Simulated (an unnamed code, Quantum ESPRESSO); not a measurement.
# honeycomb BAs, 1 layer in an electric field, part 3 of 6

Aim: how honeycomb BAs, 1 layer screens a field along its normal, and what the field does to its bands.

Quantum ESPRESSO 7.5; plane-wave DFT, vdW-DF-cx, GBRV ultrasoft pseudopotentials made under PBE; geometry and cross-check by the unnamed code with PAW datasets.

So far. Step 3 (SCF with pw.x: no field): The run needed 17 iterations to bring the estimated error under 1e-09 Ry. Step 4 (Electrostatic potential): The vacuum is flat to 0.1 meV/Å, so its level is well defined. Inside the slab the curve depends on the local part of the pseudopotentials; only the vacuum level has a meaning of its own.

## (5) Bands along a path: no field

A bands run reads the converged density and follows the path given under K_POINTS.

File f0.bands.in:

```
&control
  prefix = 'f0.bands'
  outdir = './out'
  pseudo_dir = './pseudo'
  calculation = 'bands'
  tefield = .true.
  dipfield = .true.
/
&system
  ibrav = 0
  nat = 2
  ntyp = 2
  ecutwfc = 40
  ecutrho = 200
  input_dft = 'vdw-df-cx'
  occupations = 'smearing'
  smearing = 'fd'
  degauss = 0.004
  edir = 3
  emaxpos = 0.97
  eopreg = 0.04
  eamp = 0.0
  nbnd = 10
/
&electrons
  conv_thr = 1e-07
  mixing_beta = 0.4
  electron_maxstep = 120
  mixing_mode = 'local-TF'
/
ATOMIC_SPECIES
  As  74.9216  as_pbe_v1.uspp.F.UPF
  B   10.8100  b_pbe_v1.4.uspp.F.UPF
CELL_PARAMETERS angstrom
  3.38418207329929 -0.00000000000000 0.00000000000000
  -1.69209103664964 2.93078764650908 0.00000000000000
  0.00000000000000 0.00000000000000 17.00000000000000
ATOMIC_POSITIONS crystal
  As  0.666666666667 0.333333333333 0.500000040287
  B   0.333333333333 0.666666666667 0.499999959713
K_POINTS crystal_b
4
  0.0000000000 0.0000000000 0.0000000000 14
  0.5000000000 0.0000000000 0.0000000000 14
  0.3333333333 0.3333333333 0.0000000000 14
  0.0000000000 0.0000000000 0.0000000000 1
```

Started as:

```bash
$ cp -r out/f0.save out/f0.bands.save
$ cp out/f0.xml out/f0.bands.xml
$ OMP_NUM_THREADS=1 mpirun -n 4 pw.x -nk 4 -in f0.bands.in > f0.bands.out
```

Log:

```text
[banner, memory and clock lines left out]
Program PWSCF v.7.5 starts

          URL

     Presently no symmetry can be used with electric field

     IMPORTANT: XC functional enforced from input :
     Exchange-correlation= VDW-DF-CX
                           (   1   4  27   0   1   0   0)
     Any further DFT definition will be discarded
     Please, verify this is what you really want

     Atomic positions and unit cell read from directory:
     ./out/f0.bands.save/

     G-vector sticks info

     bravais-lattice index     =            0
     lattice parameter (alat)  =       6.3952  a.u.
     unit-cell volume          =    1137.8463 (a.u.)^3
     number of atoms/cell      =            2
     number of atomic types    =            2
     number of electrons       =         8.00
     number of Kohn-Sham states=           10
     kinetic-energy cutoff     =      40.0000  Ry
     charge density cutoff     =     200.0000  Ry
     Exchange-correlation= VDW-DF-CX
                           (   1   4  27   0   1   0   0)

     celldm(1)=   6.395177  celldm(2)=   0.000000  celldm(3)=   0.000000
     celldm(4)=   0.000000  celldm(5)=   0.000000  celldm(6)=   0.000000

     crystal axes: (cart. coord. in units of alat)
               a(1) = (   1.000000  -0.000000   0.000000 )
               a(2) = (  -0.500000   0.866025   0.000000 )
               a(3) = (   0.000000   0.000000   5.023370 )

     reciprocal axes: (cart. coord. in units 2 pi/alat)
               b(1) = (  1.000000  0.577350 -0.000000 )
               b(2) = (  0.000000  1.154701 -0.000000 )
               b(3) = ( -0.000000 -0.000000  0.199070 )

     PseudoPot. # 1 for As read from file:
     ./pseudo/as_pbe_v1.uspp.F.UPF
     Pseudo is Ultrasoft + core correction, Zval =  5.0
     Generated by new atomic code, or converted to UPF format
     Using radial grid of  875 points,  6 beta functions with:
                l(1) =   0
                l(2) =   0
                l(3) =   1
                l(4) =   1
                l(5) =   2
                l(6) =   2
     Q(r) pseudized with  8 coefficients,  rinner =    1.300   1.300   1.300
                                                       1.300   1.300

     PseudoPot. # 2 for B  read from file:
     ./pseudo/b_pbe_v1.4.uspp.F.UPF
     Pseudo is Ultrasoft + core correction, Zval =  3.0
     Generated by new atomic code, or converted to UPF format
     Using radial grid of  781 points,  4 beta functions with:
                l(1) =   0
                l(2) =   0
                l(3) =   1
                l(4) =   1
     Q(r) pseudized with  8 coefficients,  rinner =    1.100   1.100   1.100

     atomic species   valence    mass     pseudopotential
     As                5.00    74.92160     As( 1.00)
     B                 3.00    10.81000     B ( 1.00)

     No symmetry found

   Cartesian axes

     site n.     atom                  positions (alat units)
         1        As     tau(   1) = (   0.5000000   0.2886751   2.5116854  )
         2        B      tau(   2) = (  -0.0000000   0.5773503   2.5116850  )

     number of k points=    43  Fermi-Dirac smearing, width (Ry)=  0.0040
                       cart. coord. in units 2pi/alat
        k(    1) = (   0.0000000   0.0000000   0.0000000), wk =   0.0465116
        k(    2) = (   0.0357143   0.0206197   0.0000000), wk =   0.0465116
        k(    3) = (   0.0714286   0.0412393   0.0000000), wk =   0.0465116
        k(    4) = (   0.1071429   0.0618590   0.0000000), wk =   0.0465116
        k(    5) = (   0.1428571   0.0824786   0.0000000), wk =   0.0465116
        k(    6) = (   0.1785714   0.1030983   0.0000000), wk =   0.0465116
        k(    7) = (   0.2142857   0.1237179   0.0000000), wk =   0.0465116
        k(    8) = (   0.2500000   0.1443376   0.0000000), wk =   0.0465116
        k(    9) = (   0.2857143   0.1649572   0.0000000), wk =   0.0465116
        k(   10) = (   0.3214286   0.1855769   0.0000000), wk =   0.0465116
        k(   11) = (   0.3571429   0.2061965   0.0000000), wk =   0.0465116
        k(   12) = (   0.3928571   0.2268162   0.0000000), wk =   0.0465116
        k(   13) = (   0.4285714   0.2474358   0.0000000), wk =   0.0465116
        k(   14) = (   0.4642857   0.2680555   0.0000000), wk =   0.0465116
        k(   15) = (   0.5000000   0.2886751   0.0000000), wk =   0.0465116
        k(   16) = (   0.4880952   0.3092948   0.0000000), wk =   0.0465116
        k(   17) = (   0.4761905   0.3299144   0.0000000), wk =   0.0465116
        k(   18) = (   0.4642857   0.3505341   0.0000000), wk =   0.0465116
        k(   19) = (   0.4523810   0.3711537   0.0000000), wk =   0.0465116
        k(   20) = (   0.4404762   0.3917734   0.0000000), wk =   0.0465116
        k(   21) = (   0.4285714   0.4123930   0.0000000), wk =   0.0465116
        k(   22) = (   0.4166667   0.4330127   0.0000000), wk =   0.0465116
        k(   23) = (   0.4047619   0.4536324   0.0000000), wk =   0.0465116
        k(   24) = (   0.3928571   0.4742520   0.0000000), wk =   0.0465116
        k(   25) = (   0.3809524   0.4948717   0.0000000), wk =   0.0465116
        k(   26) = (   0.3690476   0.5154913   0.0000000), wk =   0.0465116
        k(   27) = (   0.3571429   0.5361110   0.0000000), wk =   0.0465116
        k(   28) = (   0.3452381   0.5567306   0.0000000), wk =   0.0465116
        k(   29) = (   0.3333333   0.5773503   0.0000000), wk =   0.0465116
        k(   30) = (   0.3095238   0.5361110   0.0000000), wk =   0.0465116
        k(   31) = (   0.2857143   0.4948717   0.0000000), wk =   0.0465116
        k(   32) = (   0.2619048   0.4536324   0.0000000), wk =   0.0465116
        k(   33) = (   0.2380952   0.4123930   0.0000000), wk =   0.0465116
        k(   34) = (   0.2142857   0.3711537   0.0000000), wk =   0.0465116
        k(   35) = (   0.1904762   0.3299144   0.0000000), wk =   0.0465116
        k(   36) = (   0.1666667   0.2886751   0.0000000), wk =   0.0465116
        k(   37) = (   0.1428571   0.2474358   0.0000000), wk =   0.0465116
        k(   38) = (   0.1190476   0.2061965   0.0000000), wk =   0.0465116
        k(   39) = (   0.0952381   0.1649572   0.0000000), wk =   0.0465116
        k(   40) = (   0.0714286   0.1237179   0.0000000), wk =   0.0465116
        k(   41) = (   0.0476190   0.0824786   0.0000000), wk =   0.0465116
        k(   42) = (   0.0238095   0.0412393   0.0000000), wk =   0.0465116
        k(   43) = (   0.0000000   0.0000000   0.0000000), wk =   0.0465116

     Dense  grid:    54295 G-vectors     FFT dimensions: (  30,  30, 150)

     Smooth grid:    38847 G-vectors     FFT dimensions: (  25,  25, 135)

     The potential is recalculated from file :
[...]
%    use with input_dft = 'vdW-DF2-br0' and 'vdW-DF2-ahbr'             %
     %                                                                      %
     %%%%%%%%%%%%%%%%%%%%%%%%%%%%%%%%%%%%%%%%%%%%%%%%%%%%%%%%%%%%%%%%%%%%%%%%

     Adding external electric field

     Computed dipole along edir(3) :
        Dipole               -0.0000 Ry au,         -0.0000 Debye
        Dipole field         -0.0000 Ry au,

        Potential amp.        0.0000 Ry
        Total length         30.8403 bohr

     Starting wfcs are    8 randomized atomic wfcs +    2 random wfcs

     Band Structure Calculation
     Davidson diagonalization with overlap
     c_bands:  1 eigenvalues not converged

     ethr =  1.25E-09,  avg # of iterations = 62.5

     End of band structure calculation

          k = 0.0000 0.0000 0.0000 (  4889 PWs)   bands (ev):

   -16.7029  -6.7715  -4.4040  -4.4040   0.4970   0.9184   1.4844   1.9695
     1.9695   2.2651

          k = 0.0357 0.0206 0.0000 (  4877 PWs)   bands (ev):

   -16.6852  -6.7515  -4.5318  -4.4447   0.5191   0.9768   1.5060   1.9989
     2.0498   2.2879

          k = 0.0714 0.0412 0.0000 (  4881 PWs)   bands (ev):

   -16.6324  -6.6917  -4.8829  -4.5604   0.5846   1.0671   1.5706   2.1460
     2.2838   2.3582

          k = 0.1071 0.0619 0.0000 (  4893 PWs)   bands (ev):

   -16.5448  -6.5923  -5.3891  -4.7340   0.6915   1.0531   1.6779   2.4346
     2.5382   2.6541

          k = 0.1429 0.0825 0.0000 (  4897 PWs)   bands (ev):

   -16.4229  -6.4538  -5.9871  -4.9451   0.8261   0.9474   1.8266   2.6109
     3.0397   3.1391

          k = 0.1786 0.1031 0.0000 (  4893 PWs)   bands (ev):

   -16.2678  -6.6323  -6.2772  -5.1743   0.7399   1.0530   2.0124   2.8129
     3.0786   3.6394

          k = 0.2143 0.1237 0.0000 (  4889 PWs)   bands (ev):

   -16.0809  -7.2952  -6.0635  -5.4061   0.5512   1.2867   2.1891   2.5736
     3.0575   4.2560

          k = 0.2500 0.1443 0.0000 (  4881 PWs)   bands (ev):

   -15.8644  -7.9555  -5.8146  -5.6289   0.3614   1.5664   1.8492   2.5935
     3.3459   4.7845

          k = 0.2857 0.1650 0.0000 (  4885 PWs)   bands (ev):

   -15.6219  -8.5979  -5.8340  -5.5333   0.1842   1.2569   1.8890   2.8960
     3.6780   5.0972

          k = 0.3214 0.1856 0.0000 (  4879 PWs)   bands (ev):

   -15.3587  -9.2091  -6.0153  -5.2239   0.0268   0.6558   2.2534   3.2543
     4.0537   5.4467

          k = 0.3571 0.2062 0.0000 (  4869 PWs)   bands (ev):

   -15.0839  -9.7747  -6.1685  -4.8938  -0.1062   0.0743   2.6585   3.6552
     4.4722   5.8241

          k = 0.3929 0.2268 0.0000 (  4859 PWs)   bands (ev):

   -14.8124 -10.2757  -6.2904  -4.5567  -0.4653  -0.2119   3.1020   4.0942
     4.9316   6.1634

          k = 0.4286 0.2474 0.0000 (  4854 PWs)   bands (ev):

   -14.5691 -10.6845  -6.3788  -4.2387  -0.9312  -0.2885   3.5790   4.5658
     5.4135   5.8611

          k = 0.4643 0.2681 0.0000 (  4836 PWs)   bands (ev):

   -14.3924 -10.9612  -6.4324  -3.9911  -1.2688  -0.3349   4.0719   5.0559
     5.3003   6.0140

          k = 0.5000 0.2887 0.0000 (  4850 PWs)   bands (ev):

   -14.3263 -11.0608  -6.4503  -3.8928  -1.3973  -0.3504   4.4137   4.9543
     5.4274   5.7787

          k = 0.4881 0.3093 0.0000 (  4846 PWs)   bands (ev):

   -14.3219 -11.0569  -6.4874  -3.8860  -1.3991  -0.2995   4.4195   4.9609
     5.4119   5.7847

          k = 0.4762 0.3299 0.0000 (  4842 PWs)   bands (ev):

   -14.3088 -11.0454  -6.5947  -3.8657  -1.4046  -0.1510   4.4367   4.9808
     5.3614   5.8034

          k = 0.4643 0.3505 0.0000 (  4848 PWs)   bands (ev):

   -14.2873 -11.0264  -6.7612  -3.8319  -1.4145   0.0844   4.4652   5.0139
     5.2660   5.8360

          k = 0.4524 0.3712 0.0000 (  4838 PWs)   bands (ev):

   -14.2577 -11.0007  -6.9727  -3.7848  -1.4300   0.3920   4.5047   5.0599
     5.1186   5.8834

          k = 0.4405 0.3918 0.0000 (  4840 PWs)   bands (ev):

   -14.2207 -10.9690  -7.2143  -3.7245  -1.4528   0.7570   4.5548   4.9243
     5.1187   5.9462

          k = 0.4286 0.4124 0.0000 (  4848 PWs)   bands (ev):

   -14.1771 -10.9325  -7.4723  -3.6514  -1.4847   1.1649   4.6150   4.7005
     5.1898   6.0242

          k = 0.4167 0.4330 0.0000 (  4836 PWs)   bands (ev):

   -14.1280 -10.8929  -7.7345  -3.5657  -1.5279   1.6023   4.4680   4.6852
     5.2727   6.1174

          k = 0.4048 0.4536 0.0000 (  4824 PWs)   bands (ev):

   -14.0749 -10.8525  -7.9899  -3.4684  -1.5843   2.0552   4.2443   4.7657
     5.3667   6.2256

          k = 0.3929 0.4743 0.0000 (  4818 PWs)   bands (ev):

   -14.0200 -10.8142  -8.2280  -3.3604  -1.6555   2.5073   4.0422   4.8588
     5.4706   6.3486

          k = 0.3810 0.4949 0.0000 (  4828 PWs)   bands (ev):

   -13.9657 -10.7814  -8.4387  -3.2438  -1.7416   2.9359   3.8704   4.9708
     5.5832   6.4862

          k = 0.3690 0.5155 0.0000 (  4842 PWs)   bands (ev):

   -13.9155 -10.7576  -8.6122  -3.1223  -1.8402   3.3089   3.7345   5.1137
     5.7031   6.6383

          k = 0.3571 0.5361 0.0000 (  4864 PWs)   bands (ev):

   -13.8734 -10.7447  -8.7400  -3.0040  -1.9437   3.5875   3.6376   5.2963
     5.8311   6.6769

          k = 0.3452 0.5567 0.0000 (  4868 PWs)   bands (ev):

   -13.8444 -10.7416  -8.8167  -2.9066  -2.0336   3.5803   3.7468   5.4866
     5.9764   6.5262

          k = 0.3333 0.5774 0.0000 (  4884 PWs)   bands (ev):

   -13.8335 -10.7426  -8.8416  -2.8647  -2.0734   3.5617   3.7940   5.5759
     6.0990   6.3786

          k = 0.3095 0.5361 0.0000 (  4854 PWs)   bands (ev):

   -13.8851 -10.7167  -8.7544  -3.0406  -1.8999   3.6290   3.6629   5.2362
     5.7504   6.5831

          k = 0.2857 0.4949 0.0000 (  4838 PWs)   bands (ev):

   -14.0474 -10.5915  -8.5306  -3.4178  -1.5138   3.3781   3.8025   4.6150
     5.2877   5.9393

          k = 0.2619 0.4536 0.0000 (  4846 PWs)   bands (ev):

   -14.3042 -10.3371  -8.2161  -3.8536  -1.0360   3.0355   3.9864   4.0009
     4.8020   5.4134

          k = 0.2381 0.4124 0.0000 (  4852 PWs)   bands (ev):

   -14.6180  -9.9643  -7.8404  -4.2987  -0.4998   2.6812   3.3969   4.0117
     4.3341   5.1995

          k = 0.2143 0.3712 0.0000 (  4873 PWs)   bands (ev):

   -14.9535  -9.4951  -7.4221  -4.7303   0.0820   2.3398   2.8579   3.7053
     3.9011   4.6667

          k = 0.1905 0.3299 0.0000 (  4875 PWs)   bands (ev):

   -15.2854  -8.9494  -6.9760  -5.1350   0.6997   2.0258   2.3749   3.2948
     3.5096   4.1640

          k = 0.1667 0.2887 0.0000 (  4865 PWs)   bands (ev):

   -15.5976  -8.3426  -6.5159  -5.5043   1.3411   1.7450   1.9547   2.8969
     3.1624   3.7198

          k = 0.1429 0.2474 0.0000 (  4881 PWs)   bands (ev):

   -15.8798  -7.6885  -6.0574  -5.8321   1.4816   1.6221   1.9783   2.5566
     2.8599   3.3344

          k = 0.1190 0.2062 0.0000 (  4887 PWs)   bands (ev):

   -16.1256  -7.0021  -6.1146  -5.6180   1.2055   1.4122   2.1728   2.6019
     2.7019   3.0080

          k = 0.0952 0.1650 0.0000 (  4887 PWs)   bands (ev):

   -16.3307  -6.3489  -6.3033  -5.2180   0.9561   1.2839   1.9388   2.3875
     2.7405   3.2873

          k = 0.0714 0.1237 0.0000 (  4893 PWs)   bands (ev):

   -16.4924  -6.5328  -5.6236  -4.8787   0.7572   1.1992   1.7420   2.2156
     2.5320   3.2075

          k = 0.0476 0.0825 0.0000 (  4885 PWs)   bands (ev):

   -16.6090  -6.6651  -5.0169  -4.6204   0.6136   1.1155   1.5993   2.0856
     2.3802   2.5041

          k = 0.0238 0.0412 0.0000 (  4879 PWs)   bands (ev):

   -16.6793  -6.7449  -4.5723  -4.4589   0.5265   0.9938   1.5132   2.0004
     2.0861   2.2956

          k = 0.0000 0.0000 0.0000 (  4889 PWs)   bands (ev):

   -16.7029  -6.7715  -4.4040  -4.4040   0.4970   0.9184   1.4844   1.9695
     1.9695   2.2651

     XML data file, pseudopotentials, collected wavefunctions

Note: The following floating-point exceptions are signalling: IEEE_UNDERFLOW_FLAG
Note: The following floating-point exceptions are signalling: IEEE_UNDERFLOW_FLAG
Note: The following floating-point exceptions are signalling: IEEE_UNDERFLOW_FLAG
Note: The following floating-point exceptions are signalling: IEEE_UNDERFLOW_FLAG
```

Read from the output:

```
conduction bottom, on the run's zero : -2.073 eV
gap by band count                    : 0.7913 eV
```

Band numbers count within the set of bands kept for display. The electronic bands at the labelled points (eV, zero at the highest filled level of the SCF mesh; v1 is the highest filled band, c1 the lowest empty one):

```csv
point,v3,v2,v1,c1,c2,c3,c4
Γ,-3.91,-1.54,-1.54,3.36,3.78,4.35,4.83
halfway,-5.09,-2.95,-2.76,3.23,4.43,4.71,5.46
M,-8.20,-3.59,-1.03,1.47,2.51,7.28,7.82
halfway,-8.03,-4.87,-0.70,1.34,4.47,7.33,7.55
K,-7.88,-5.98,0.00,0.79,6.43,6.66,8.44
halfway,-5.48,-3.65,-2.64,4.21,4.61,4.82,5.76
Γ,-3.91,-1.54,-1.54,3.36,3.78,4.35,4.83
```

The electronic bands as a text plot (rows in eV, shown from -8.0 to 5.1 only):

```
    4.9 |++++ +++++++++             +              ++++++++++++++
    4.3 |+++++   ++++              +                +++++++++++++
    3.8 |++++++++    ++          ++                +     ++++++++
    3.2 |++++    ++++           +                ++          ++++
    2.7 |            +++++++++++
    2.1 |                 +                    ++
    1.6 |                  +++++++++        +++
    1.0 |                           ++++++++
    0.5 |
   -0.1 |                             ******
   -0.6 |                        *****      **
   -1.2 |                 *******             ***
   -1.7 |*****          **                       **          ****
   -2.3 |  ******    ***                           *     *****
   -2.8 |        ****                               *****  **
   -3.3 |     *****  **********                       *****
   -3.9 |*****  *              **                  ***  *  ******
   -4.4 |        **              **              **
   -5.0 |          *               **          **     **
   -5.5 |           *                **     ***     **
   -6.1 |            **                *****       *
   -6.6 |                                        **
   -7.2 |              ***                     **
   -7.7 |                 *         ***********
         Γ                   M           K                      Γ
```

Along this path the valence top lies at K and the conduction bottom at K.

## (6) SCF with pw.x: field 0.1 V/Å

eamp is the field in Hartree atomic units (1 a.u. = 51.42 V/Å). With dipfield on, it is the field in the vacuum beside an isolated sheet. The run starts from the density of the one before.

File f1.in:

```
&control
  prefix = 'f1'
  outdir = './out'
  pseudo_dir = './pseudo'
  calculation = 'scf'
  tprnfor = .true.
  tefield = .true.
  dipfield = .true.
/
&system
  ibrav = 0
  nat = 2
  ntyp = 2
  ecutwfc = 40
  ecutrho = 200
  input_dft = 'vdw-df-cx'
  occupations = 'smearing'
  smearing = 'fd'
  degauss = 0.004
  edir = 3
  emaxpos = 0.97
  eopreg = 0.04
  eamp = 0.00194469
/
&electrons
  conv_thr = 1e-09
  mixing_beta = 0.4
  electron_maxstep = 120
  mixing_mode = 'plain'
  startingpot = 'file'
/
ATOMIC_SPECIES
  As  74.9216  as_pbe_v1.uspp.F.UPF
  B   10.8100  b_pbe_v1.4.uspp.F.UPF
CELL_PARAMETERS angstrom
  3.38418207329929 -0.00000000000000 0.00000000000000
  -1.69209103664964 2.93078764650908 0.00000000000000
  0.00000000000000 0.00000000000000 17.00000000000000
ATOMIC_POSITIONS crystal
  As  0.666666666667 0.333333333333 0.500000040287
  B   0.333333333333 0.666666666667 0.499999959713
K_POINTS automatic
  12 12 1 0 0 0
```

Started as:

```bash
$ cp -r out/f0.save out/f1.save
$ OMP_NUM_THREADS=1 mpirun -n 4 pw.x -nk 4 -in f1.in > f1.out
```

Log:

```text
[banner, memory and clock lines left out]
Program PWSCF v.7.5 starts
[...]
number of electrons       =         8.00
     number of Kohn-Sham states=            8
     kinetic-energy cutoff     =      40.0000  Ry
     charge density cutoff     =     200.0000  Ry
[...]
number of k points=    74  Fermi-Dirac smearing, width (Ry)=  0.0040
[...]
Dense  grid:    54295 G-vectors     FFT dimensions: (  30,  30, 150)
[...]
The initial density is read from file :
[...]
negative rho (up, down):  1.914E-04 0.000E+00
[...]
Starting wfcs are    8 randomized atomic wfcs
[...]
negative rho (up, down):  1.908E-04 0.000E+00
[...]
estimated scf accuracy    <       0.00057758 Ry
[...]
negative rho (up, down):  1.906E-04 0.000E+00
[...]
estimated scf accuracy    <       0.00015999 Ry
[...]
negative rho (up, down):  1.906E-04 0.000E+00
[...]
estimated scf accuracy    <       0.00000083 Ry
[...]
negative rho (up, down):  1.909E-04 0.000E+00
[...]
estimated scf accuracy    <       0.00000053 Ry
[...]
negative rho (up, down):  1.912E-04 0.000E+00
[...]
estimated scf accuracy    <       0.00000011 Ry
[...]
negative rho (up, down):  1.913E-04 0.000E+00
[...]
estimated scf accuracy    <       0.00000017 Ry
[...]
negative rho (up, down):  1.914E-04 0.000E+00
[...]
Computed dipole along edir(3) :
        Dipole                0.0290 Ry au,          0.0737 Debye
        Dipole field          0.0003 Ry au,
        E field amplitude [Ha a.u.]:  1.9447E-03
        Potential amp.        0.1002 Ry
        Total length         30.8403 bohr
[...]
the Fermi energy is    -2.4554 ev
!    total energy              =     -46.31844171 Ry
     estimated scf accuracy    <          7.6E-10 Ry
     smearing contrib. (-TS)   =      -0.00000128 Ry
     internal energy E=F+TS    =     -46.31844043 Ry
[...]
one-electron contribution =     -89.06805793 Ry
     hartree contribution      =      45.78103785 Ry
     xc contribution           =     -34.18440298 Ry
     ewald contribution        =      31.15308609 Ry
     electric field correction =      -0.00010345 Ry
     convergence has been achieved in   7 iterations
     negative rho (up, down):  1.914E-04 0.000E+00
[...]
Total force =     0.000223     Total SCF correction =     0.000046
[...]
```

Numbers from this step:

* free energy: -630.1945 eV
* Fermi energy: -2.455 eV
* dipole along the normal: 0.01534 e·Å
* valence top, on the run's zero: -2.851 eV
* conduction bottom, on the run's zero: -2.060 eV
* gap by band count: 0.7912 eV

The dipole goes from -0.0000 to 0.0153 e Å, 0.1534 e Å per V/Å.

(Continued in part 4 of 6.)

[Logs are printed without paths, hosts, clocks, repeated set-up lines and the standing remarks that a program may print on its own settings, such as how far it seeks lower states.]

[Hosts, paths, dates, database ids (printed as entryN), source tags and the programs' standing remarks are cut or masked in the printed files.]

[Maps of the electrostatic potential energy from the unnamed code leave out the sawtooth potential of an applied field or a dipole correction, so their vacuum need not be flat; planar profiles and work functions include it.]
